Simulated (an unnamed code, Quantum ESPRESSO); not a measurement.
# Evanescent states of CsCaF3, cubic perovskite type, lattice constant set to 4.511 Å, part 3 of 3

Wanted: the complex band structure of CsCaF3, cubic perovskite type, lattice constant set to 4.511 Å, as for a tunnel barrier.

Quantum ESPRESSO 7.5; plane-wave DFT, LDA, GBRV ultrasoft pseudopotentials; cross-check by the unnamed code with PAW datasets.

So far. Step 2 (Ground state): The run needed 9 iterations to bring the estimated error under 1e-09 Ry.

The structure was built from a prototype and need not be the compound's stable phase.

### Step 4. Complex bands with pwcond.x, with nz1 = 1

Level of this step: complex band structure by pwcond; plane-wave DFT, LDA, GBRV ultrasoft pseudopotentials (Quantum ESPRESSO).

A sensitivity test on the input.

File cbs.w.in:

```
&inputcond
  outdir = './out'
  prefixl = 'scf'
  band_file = 'cbs.w'
  ikind = 0
  ewind = 4.0
  epsproj = 1e-05
  nz1 = 1
  energy0 = 7.44
  denergy = -0.24
/
4
  0.00000000 0.00000000 1.00000000
  0.50000000 0.00000000 1.00000000
  0.50000000 0.50000000 1.00000000
  0.25000000 0.00000000 1.00000000
40
```

On the command line:

```
$ OMP_NUM_THREADS=1 mpirun -n 2 pwcond.x -in cbs.w.in > cbs.w.out
```

Numbers of over 12 decimals in the logs are rounded to 6 here.

Output:

```text
[banner, memory and clock lines left out]
Program PWCOND v.7.5 starts
[citation notice left out]

[...]
./out/scf.save/

     IMPORTANT: XC functional enforced from input :
     Exchange-correlation= PZ
                           (   1   1   0   0   0   0   0)
     Any further DFT definition will be discarded
     Please, verify this is what you really want

     Check: negative core charge=   -0.000001
     Reading collected, re-writing distributed wavefunctions

===== INPUT FILE containing the left lead =====

     GEOMETRY:

     lattice parameter (alat)  =       8.5246  a.u.
     the volume                =     619.4626 (a.u.)^3
     the cross section         =      72.6680 (a.u.)^2
     l of the unit cell        =       1.0000 (alat)
     number of atoms/cell      =            5
     number of atomic types    =            3

     crystal axes: (cart. coord. in units of alat)
               a(1) = (  1.0000  0.0000  0.0000 )
               a(2) = (  0.0000  1.0000  0.0000 )
               a(3) = (  0.0000  0.0000  1.0000 )

   Cartesian axes

     site n.     atom                  positions (alat units)
          1        Cs     tau(  1)=(  0.0000  0.0000  1.0000  )
          2        F      tau(  2)=(  0.5000  0.5000  1.0000  )
          3        Ca     tau(  3)=(  0.5000  0.5000  0.5000  )
          4        F      tau(  4)=(  0.5000  0.0000  0.5000  )
          5        F      tau(  5)=(  0.0000  0.5000  0.5000  )

     nr1s                      =           36
     nr2s                      =           36
     nr3s                      =           36
     nr1sx                     =           36
     nr2sx                     =           36
     nr3sx                     =           36
     nr1                       =           40
     nr2                       =           40
     nr3                       =           40
     nr1x                      =           40
     nr2x                      =           40
     nr3x                      =           40

 _______________________________
  Radii of nonlocal spheres:

     type       ibeta     ang. mom.          radius (alat units)
       Cs         1         0                    0.2718
       Cs         2         0                    0.2718
       Cs         3         1                    0.2718
       Cs         4         1                    0.2718
       Cs         5         2                    0.2718
       Cs         6         2                    0.2718
       F          1         0                    0.1656
       F          2         0                    0.1656
       F          3         1                    0.1656
       F          4         1                    0.1656
       Ca         1         0                    0.2360
       Ca         2         0                    0.2360
       Ca         3         1                    0.2360
       Ca         4         1                    0.2360
       Ca         5         2                    0.2360
       Ca         6         2                    0.2360
----- General information -----

----- Complex band structure calculation -----

     nrx                       =           36
     nry                       =           36
     nz1                       =            1

     energy0               =         7.4E+00
     denergy               =        -2.4E-01
     nenergy               =         40
     ecut2d                =         4.0E+01
     ewind                 =         4.0E+00
     epsproj               =         1.0E-05

     number of k_|| points=    4
                       cryst. coord.
        k(    1) = (   0.0000000   0.0000000), wk =   0.2500000
        k(    2) = (   0.5000000   0.0000000), wk =   0.2500000
        k(    3) = (   0.5000000   0.5000000), wk =   0.2500000
        k(    4) = (   0.2500000   0.0000000), wk =   0.2500000
----- Information about left lead -----

     nocros                   =           26
     noins                    =           34
     norb                     =           86
     norbf                    =           86
     nrz                      =           36

      iorb      type   ibeta   ang. mom.   m       position (alat)
        1        1       1        0        1   taunew(   1)=(  0.0000  0.0000  0.0000)
        2        1       2        0        1   taunew(   2)=(  0.0000  0.0000  0.0000)
[...]
86        2       4        1        3   taunew(  86)=(  0.5000  0.5000  1.0000)
 ngper, shell number =          233          34
 ngper, n2d =          233         147
---  E-Ef =    7.4400000  k =    0.0000000   0.0000000
---  ie =          1  ik =          1
 Nchannels of the left tip =            1
 Right moving states:
   k1(2pi/a)   k2(2pi/a)   E-Ef (eV)
   0.2169717   0.0000000   7.4400000
 Left moving states:
   k1(2pi/a)   k2(2pi/a)   E-Ef (eV)
  -0.2169717   0.0000000   7.4400000

---  E-Ef =    7.2000000  k =    0.0000000   0.0000000
---  ie =          2  ik =          1
 Nchannels of the left tip =            1
 Right moving states:
   k1(2pi/a)   k2(2pi/a)   E-Ef (eV)
   0.1705422   0.0000000   7.2000000
 Left moving states:
   k1(2pi/a)   k2(2pi/a)   E-Ef (eV)
  -0.1705422   0.0000000   7.2000000
[... further energies and points left out ...]
---  E-Ef =   -1.6800000  k =    0.2500000   0.0000000
---  ie =         39  ik =          4
 Nchannels of the left tip =            0
 Right moving states:
   k1(2pi/a)   k2(2pi/a)   E-Ef (eV)
 Left moving states:
   k1(2pi/a)   k2(2pi/a)   E-Ef (eV)

---  E-Ef =   -1.9200000  k =    0.2500000   0.0000000
---  ie =         40  ik =          4
 Nchannels of the left tip =            0
 Right moving states:
   k1(2pi/a)   k2(2pi/a)   E-Ef (eV)
 Left moving states:
   k1(2pi/a)   k2(2pi/a)   E-Ef (eV)

[...]
```

The changed values were drawn from a wide range, not chosen for quality; the comparison shows what they did here together.

Beside the run it was changed from:

```tsv
quantity	this run	unchanged run	difference
peak of the smallest κ at the zone centre (Å⁻¹)	0.443	0.457	-0.014
```

The physical values in this table move by up to 3.1 %.

### Step 5. The same in the unnamed code

As a check, the same structure is run in the unnamed code.

Level of this step: plane-wave DFT, LDA, unnamed-code PAW (unnamed code).

File input.yaml:

```yaml
crystal:
  lattice:
    - [4.511, 0.0, 0.0]
    - [0.0, 4.511, 0.0]
    - [0.0, 0.0, 4.511]
  atoms:
    - { symbol: Cs, position: [0.0, 0.0, 0.0] }
    - { symbol: F, position: [0.5, 0.5, 0.0] }
    - { symbol: Ca, position: [0.5, 0.5, 0.5] }
    - { symbol: F, position: [0.5, 0.0, 0.5] }
    - { symbol: F, position: [0.0, 0.5, 0.5] }
kpoints:
  mp_grid: { grid: [6, 6, 6] }
hamiltonian:
  xc: lda
scf:
  occupations: { method: fixed }
  convergence: { dr2_threshold: 1.0e-09 }
output:
  transmission:
    leads: [[0, 0]]
    kpoints: [[0, 0], [0.5, 0], [0.5, 0.5], [0.25, 0]]
    e_range: [-1.92, 7.44]
    de: 0.24
```

On the command line:

```
$ dft run input.yaml --threads 2 --pin off --max-ram 4096MiB --backend cpu --events-out ev --progress --plain --runs-dir out
```

Output:

```text
Engine: dft, x86_64-unknown-linux-gnu
Pseudopotentials: kind: paw
Pseudopotential: Cs, paw, valence charge 9, recommended cutoff 420 eV (normal), Cs.paw
Pseudopotential: F, paw, valence charge 7, recommended cutoff 420 eV (normal), F.paw
Pseudopotential: Ca, paw, valence charge 10, recommended cutoff 420 eV (normal), Ca.paw
Functional definition: SPW92
  exchange = slater_x
  correlation = pw_c
Crystal: 5 atoms, lattice volume = 91.795 Å³
Basis set: ecut = 420 eV, 1791 PW (Γ)
Bands: 25, of which v1, the nominal top of the filled ones, is band 20 counted from 1 (19 counted from 0)
Symmetry: 48 space group operations
Space group: Pm-3m (ITA 221), of the structure as read, at distance tolerance 4.5e-5 Å
k-points: 20 of 216
Non-local potential: Cs, projectors of the file, l = 0: 3, l = 1: 2, l = 2: 2, l = 3: 2
Non-local potential: F, projectors of the file, l = 0: 2, l = 1: 2, l = 2: 1
Non-local potential: Ca, projectors of the file, l = 0: 3, l = 1: 2, l = 2: 2
PAW form: soft (Blöchl's): semilocal exchange-correlation on the pseudo side does not see the compensation charge
PAW frozen core: Cs, regenerated for the run's functional, and the local potential with it (the file was generated under x = pbe(κ = 0.804, μ = 0.219515), c = pbe(β = 0.066725))
PAW frozen core: F, regenerated for the run's functional, and the local potential with it (the file was generated under x = pbe(κ = 0.804, μ = 0.219515), c = pbe(β = 0.066725))
PAW frozen core: Ca, regenerated for the run's functional, and the local potential with it (the file was generated under x = pbe(κ = 0.804, μ = 0.219515), c = pbe(β = 0.066725))
PAW one-centre angular grid: Cs, 194 points (default); XC on 64 Gauss nodes
PAW one-centre angular grid: F, 110 points (default); XC on 64 Gauss nodes
PAW one-centre angular grid: Ca, 110 points (default); XC on 64 Gauss nodes
Initial density: superposition of atomic densities (neutral atoms: chi_scale 0, normalization atom), corrected by the library's trained network
Initial wavefunctions: pseudopotential atomic-orbital guess
Functional: x = slater, c = lda
SCF iter   1: F=—  HF=-9668.097748 eV  |F-HF|=—  |Δ(HF+E_count)|=         —  Δρ=1.68e-2  dr2=1.92e-1  ethr=1.77e-3  ⟨swp⟩=4.8  Hψ=2025  notcnv=0  defer=46
preconditioner: auto → Resta (q_TF=auto, 2.376 Å⁻¹)  ε∞=3.1  [insulator: Δε(μ)=6.584 eV  Ē_g=16.366 eV  n_scr=18 (ndim 8)  ℏωp=23.9 eV  f_vac=0.031  ε∞_Penn≈3.1]
SCF iter   2: F=—  HF=-9668.049438 eV  |F-HF|=—  |Δ(HF+E_count)|=   4.83e-2  Δρ=5.85e-3  dr2=1.15e-2  ethr=4.79e-4  ⟨swp⟩=2.3  Hψ=1049  notcnv=0  defer=47
SCF iter   3: F=—  HF=-9668.046201 eV  |F-HF|=—  |Δ(HF+E_count)|=   3.24e-3  Δρ=1.93e-3  dr2=2.08e-3  ethr=2.86e-5  ⟨swp⟩=2.5  Hψ=874  notcnv=0  defer=53
SCF iter   4: F=—  HF=-9668.045695 eV  |F-HF|=—  |Δ(HF+E_count)|=   5.06e-4  Δρ=2.96e-4  dr2=5.84e-5  ethr=5.21e-6  ⟨swp⟩=3.4  Hψ=907  notcnv=0  defer=53
SCF iter   5: F=—  HF=-9668.045696 eV  |F-HF|=—  |Δ(HF+E_count)|=   1.11e-6  Δρ=3.33e-5  dr2=8.51e-7  ethr=1.46e-7  ⟨swp⟩=1.9  Hψ=667  notcnv=0  defer=42
SCF iter   6: F=—  HF=-9668.045697 eV  |F-HF|=—  |Δ(HF+E_count)|=   3.74e-7  Δρ=3.37e-6  dr2=9.09e-9  ethr=2.13e-9  ⟨swp⟩=2.8  Hψ=823  notcnv=0  defer=30
SCF iter   7: F=-9668.045697 eV  HF=-9668.045697 eV  |F-HF|=1.64e-11  |Δ(HF+E_count)|=   9.72e-9  Δρ=6.36e-7  dr2=3.04e-10  ethr=2.50e-12  ⟨swp⟩=10.1  Hψ=2692  notcnv=0
SCF 1 converged in 7 iterations: F = -9668.045697 eV  dr2 = 3.04e-10
  greatest PAW one-centre occupation: 0.996 electrons in one spin orbital (limit 2), on the Ca atom at site 2 (counted from 0), in its partial waves of l = 0
transmission: 7 of 28 steps passed
transmission: 14 of 28 steps passed
transmission: 21 of 28 steps passed
transmission: 28 of 28 steps passed
SCF converged after 7 iterations
Free energy (F): -9668.045697 eV
Harris-Foulkes:  -9668.045697 eV  (|F-HF|=1.64e-11)
Internal energy: -9668.045697 eV  (E = F + TS)
E sigma→0 (E₀):  -9668.045697 eV
Fermi energy:    2.287818 eV
--- Per-component energies (eV) ---
  E_band       = -259.870010
  E_kinetic    = 1037.420902
  E_local      = -2873.021203  (includes V_loc(G=0)·N_el)
  E_nonlocal   = 326.395831
  E_hartree    = 1070.938801
  E_xc         = -544.515332
  E_vxc        = -602.808767  (∫ρ·V_xc dr)
  E_paw        = -6281.337160  (= ΣΔE_a)
  E_vpaw       = -289.741117  (= ΣTr[D̂ρ^β])
  E_aug_tail   = 0.006105  (compensation charges beyond the density's cutoff)
  E_ewald      = -2404.827118
  E_core_change = 0.893477  (= ΣΔE_core)
  E_smearing   = -0.000000  (= −TS)
  E_closure    = -0.000000  (closes the sum)
  Σ components = -9668.045697   (vs F -9668.045697, Δ=0.00e0)
--- Band table (eV; the first three rows and the last of 20) ---
  k-point 0: bands = [... 16 lower, 1.8900, 2.2721, 2.2721, 2.2721, 9.1582, 10.3127, 10.3127, 10.6992, ... 1 higher]
  k-point 1: bands = [... 16 lower, 1.8573, 2.0585, 2.2248, 2.2248, 9.5784, 10.5247, 10.7014, 10.7911, ... 1 higher]
  k-point 2: bands = [... 16 lower, 1.8604, 1.8604, 2.1159, 2.1159, 10.3972, 11.0077, 11.0128, 11.4403, ... 1 higher]
  k-point 19: bands = [... 16 lower, 1.8323, 2.2878, 2.2878, 2.2878, 11.1202, 11.1202, 11.1202, 12.3506, ... 1 higher]
--- Transmission ---
  basis      : 177 plane waves across, 7 finite elements along
  points     : 4, as listed
  energies   : 40 from -1.920000 to 7.440000 eV about the Fermi level, 0.240000 eV apart; the leads are filled to 3.435187 eV, and channels, transmission and decay are at 3.360000 eV
  crystal 0  : Cs1F3Ca1, at the sites [0, 0], period 4.5110 Å: whole cells are its period
    offset         : up to 0.0000 Å between an atom of the period and one for which it stands
    channels       : 0.000000e0 a spin
    conductance    : none, the energies end too early or step too widely for 300 K: set another output.transmission.e_range or a lower de, or, where they end at an eighth of basis.ecutwfc, a higher one
    slowest decay  : 0.4559 /Å at (0.0000, 0.0000)
```

It took 25 s on 2 threads; peak memory 0.58 GiB; 35 s of CPU time.

Numbers from this step:

```
free energy                                      : -9668.0457 eV
gap by band count                                : 6.870 eV
symmetry operations                              : 48
slowest decay at the grid energy nearest mid-gap : 0.4559 Å⁻¹
peak of the smallest κ at the zone centre        : 0.4578 Å⁻¹
energy of the peak at the zone centre            : 3.12 eV
valence top, on the run's zero                   : 2.288 eV
```

K across = (0, 0) in the cell's reciprocal vectors; values within 0.0025 1/Å of each other count once, columns are sorted by size at each energy, a dash where no further value was kept. Im kz of the slowest decaying states against energy, zero at the highest filled level of the SCF mesh:

```tsv
energy (eV)	decay 1 (Å⁻¹)	decay 2 (Å⁻¹)	decay 3 (Å⁻¹)
-1.92	0.316	0.581	0.595
-1.68	0.236	0.544	0.818
-1.20	0.403	0.411	0.680
-0.96	0.267	0.294	0.576
-0.72	0.0496	0.405	0.819
-0.24	0.296	0.324	0.378
0.00	0.0604	0.132	0.365
0.24	0.217	0.414	0.452
0.72	0.328	0.478	0.595
0.96	0.361	0.499	0.627
1.20	0.387	0.516	0.652
1.68	0.422	0.539	0.687
1.92	0.435	0.547	0.699
2.16	0.444	0.552	0.708
2.64	0.455	0.559	0.719
2.88	0.458	0.561	0.722
3.36	0.456	0.561	0.722
3.60	0.452	0.560	0.719
3.84	0.446	0.558	0.715
4.32	0.428	0.551	0.703
4.56	0.417	0.546	0.695
4.80	0.403	0.539	0.685
5.28	0.367	0.522	0.655
5.52	0.345	0.510	0.635
5.76	0.320	0.496	0.613
6.24	0.252	0.459	0.562
6.48	0.203	0.435	0.531
6.72	0.129	0.406	0.497
7.20	0.330	0.410	0.473
7.44	0.280	0.353	0.432
```

K across = (0, 0) in the cell's reciprocal vectors. Re kz of states that move upwards against energy, zero at the highest filled level of the SCF mesh:

```tsv
energy (eV)	channel 1 (Å⁻¹)	channel 2 (Å⁻¹)	channel 3 (Å⁻¹)
-1.92	-	-	-
-1.44	-	-	-
-0.96	-0.324	-	-
-0.48	-0.393	-0.347	-
-0.24	-0.629	-0.629	-0.238
0.00	-	-	-
0.24	-	-	-
0.72	-	-	-
1.20	-	-	-
1.68	-	-	-
2.16	-	-	-
2.64	-	-	-
2.88	-	-	-
3.36	-	-	-
3.84	-	-	-
4.32	-	-	-
4.80	-	-	-
5.28	-	-	-
5.76	-	-	-
6.00	-	-	-
6.48	-	-	-
6.96	0.103	-	-
7.44	0.277	-	-
```

K across = (1/2, 0) in the cell's reciprocal vectors; values within 0.0025 1/Å of each other count once, columns are sorted by size at each energy, a dash where no further value was kept. Im kz of the slowest decaying states against energy, zero at the highest filled level of the SCF mesh:

```tsv
energy (eV)	decay 1 (Å⁻¹)	decay 2 (Å⁻¹)	decay 3 (Å⁻¹)
-1.92	0.277	0.461	0.488
-1.68	0.129	0.353	0.473
-1.20	0.328	0.410	0.425
-0.96	0.273	0.323	0.347
-0.72	0.0967	0.178	0.226
-0.24	0.0570	0.0908	0.284
0.00	0.163	0.242	0.291
0.24	0.310	0.415	0.459
0.72	0.390	0.545	0.617
0.96	0.417	0.586	0.656
1.20	0.440	0.619	0.688
1.68	0.476	0.666	0.741
1.92	0.489	0.683	0.762
2.16	0.501	0.697	0.781
2.64	0.520	0.715	0.752
2.88	0.528	0.720	0.731
3.36	0.539	0.697	0.724
3.60	0.543	0.681	0.724
3.84	0.546	0.666	0.721
4.32	0.549	0.635	0.710
4.56	0.549	0.620	0.702
4.80	0.549	0.603	0.693
5.28	0.545	0.569	0.669
5.52	0.542	0.551	0.654
5.76	0.532	0.538	0.638
6.24	0.490	0.528	0.599
6.48	0.468	0.522	0.577
6.72	0.443	0.514	0.551
7.20	0.388	0.492	0.496
7.44	0.357	0.456	0.485
```

K across = (1/2, 1/2) in the cell's reciprocal vectors; values within 0.0025 1/Å of each other count once, columns are sorted by size at each energy, a dash where no further value was kept. Table of Im kz of the slowest decaying states by energy, zero at the highest filled level of the SCF mesh:

```tsv
energy (eV)	decay 1 (Å⁻¹)	decay 2 (Å⁻¹)	decay 3 (Å⁻¹)
-1.92	0.236	0.245	0.509
-1.68	0.197	0.480	0.628
-1.44	0.0972	0.315	0.441
-1.20	0.383	0.879	0.909
-0.96	0.291	0.892	0.978
-0.72	0.779	1.04	1.28
-0.48	0.0617	0.553	1.08
-0.24	0.218	0.238	0.348
0.00	0.0198	0.0992	0.290
0.24	0.320	0.339	0.412
0.72	0.407	0.472	0.524
0.96	0.432	0.517	0.570
1.20	0.453	0.551	0.612
1.44	0.470	0.579	0.652
1.68	0.485	0.601	0.690
1.92	0.498	0.620	0.727
2.16	0.510	0.635	0.764
2.40	0.519	0.647	0.801
2.64	0.527	0.656	0.838
2.88	0.534	0.663	0.876
3.12	0.540	0.668	0.914
3.36	0.544	0.671	0.953
3.60	0.548	0.673	0.992
3.84	0.550	0.672	1.01
4.08	0.552	0.670	1.00
4.32	0.552	0.667	0.958
4.56	0.552	0.662	0.917
4.80	0.551	0.655	0.878
5.28	0.546	0.638	0.808
5.52	0.542	0.627	0.776
5.76	0.537	0.615	0.744
6.00	0.531	0.601	0.714
6.24	0.523	0.585	0.683
6.48	0.515	0.567	0.653
6.72	0.504	0.548	0.623
6.96	0.492	0.526	0.592
7.20	0.478	0.502	0.560
7.44	0.460	0.475	0.527
```

K across = (1/4, 0) in the cell's reciprocal vectors; values within 0.0025 1/Å of each other count once, columns are sorted by size at each energy, a dash where no further value was kept. Im kz of the slowest decaying states against energy, zero at the highest filled level of the SCF mesh:

```tsv
energy (eV)	decay 1 (Å⁻¹)	decay 2 (Å⁻¹)	decay 3 (Å⁻¹)
-1.92	0.301	0.567	0.570
-1.68	0.211	0.484	0.537
-1.44	0.373	0.490	0.588
-1.20	0.185	0.418	0.509
-0.96	0.211	0.294	0.421
-0.72	0.272	0.300	0.690
-0.48	0.00533	0.0974	0.180
-0.24	0.153	0.240	0.327
0.00	0.222	0.312	0.450
0.24	0.296	0.415	0.485
0.72	0.378	0.577	0.605
0.96	0.406	0.626	0.639
1.20	0.429	0.664	0.760
1.44	0.448	0.687	0.694
1.68	0.464	0.704	0.719
1.92	0.477	0.709	0.718
2.16	0.489	0.689	0.729
2.40	0.498	0.675	0.738
2.64	0.506	0.662	0.744
2.88	0.512	0.651	0.748
3.12	0.516	0.640	0.750
3.36	0.519	0.629	0.751
3.60	0.521	0.619	0.750
3.84	0.521	0.608	0.748
4.08	0.519	0.597	0.744
4.32	0.515	0.587	0.739
4.56	0.509	0.577	0.732
4.80	0.501	0.567	0.724
5.28	0.476	0.549	0.705
5.52	0.459	0.540	0.693
5.76	0.441	0.530	0.680
6.00	0.419	0.519	0.665
6.24	0.395	0.506	0.648
6.48	0.368	0.492	0.630
6.72	0.336	0.474	0.610
6.96	0.298	0.453	0.587
7.20	0.251	0.426	0.562
7.44	0.187	0.393	0.534
```

### Step 6. A check by hand

T falls as exp(−2κd). With κ = 0.454 1/Å, 10 Å of barrier pass exp(−2 × 0.454 × 10) = 1.1e-4 of that channel, interfaces aside.

### Step 7. Outcome

* gap on the SCF mesh: 6.85 eV
* smallest κ at mid-gap among the four k points, at the zone centre: 0.454 Å⁻¹
* peak of the smallest κ in the stop band at the zone centre: 0.457 Å⁻¹
* energy of the peak at the zone centre, over the highest filled level: 2.88 eV
* peak at the zone centre by the unnamed code: 0.458 Å⁻¹

With a gap of 6.85 eV on the mesh, the smallest κ at mid-gap among the four k points, at the zone centre is 0.454 Å⁻¹ (LDA, GBRV ultrasoft). For a barrier with the Fermi level at mid-gap the slowest state found, at the zone centre, loses a factor of ten in probability every 2.5 Å or so. Stop bands away from the zone centre are mostly wider than the gap, so their peaks can lie above the conduction bottom. At the zone centre pwcond's peak is 0.457 and the unnamed code's 0.458 1/Å, 0 % apart. A semilocal gap is too small, often by a third to a half and by more in narrow-gap crystals, so real barriers decay faster. Spin-orbit coupling is left out; depending on the atoms that carry the levels of interest, it can split and shift them by tens to hundreds of meV.

[Logs are printed without paths, hosts, clocks, repeated set-up lines and the standing remarks that a program may print on its own settings, such as how far it seeks lower states.]

[Hosts, paths, dates, database ids (printed as entryN), source tags and the programs' standing remarks are cut or masked in the printed files.]

[Maps of the electrostatic potential energy from the unnamed code leave out the sawtooth potential of an applied field or a dipole correction, so their vacuum need not be flat; planar profiles and work functions include it.]
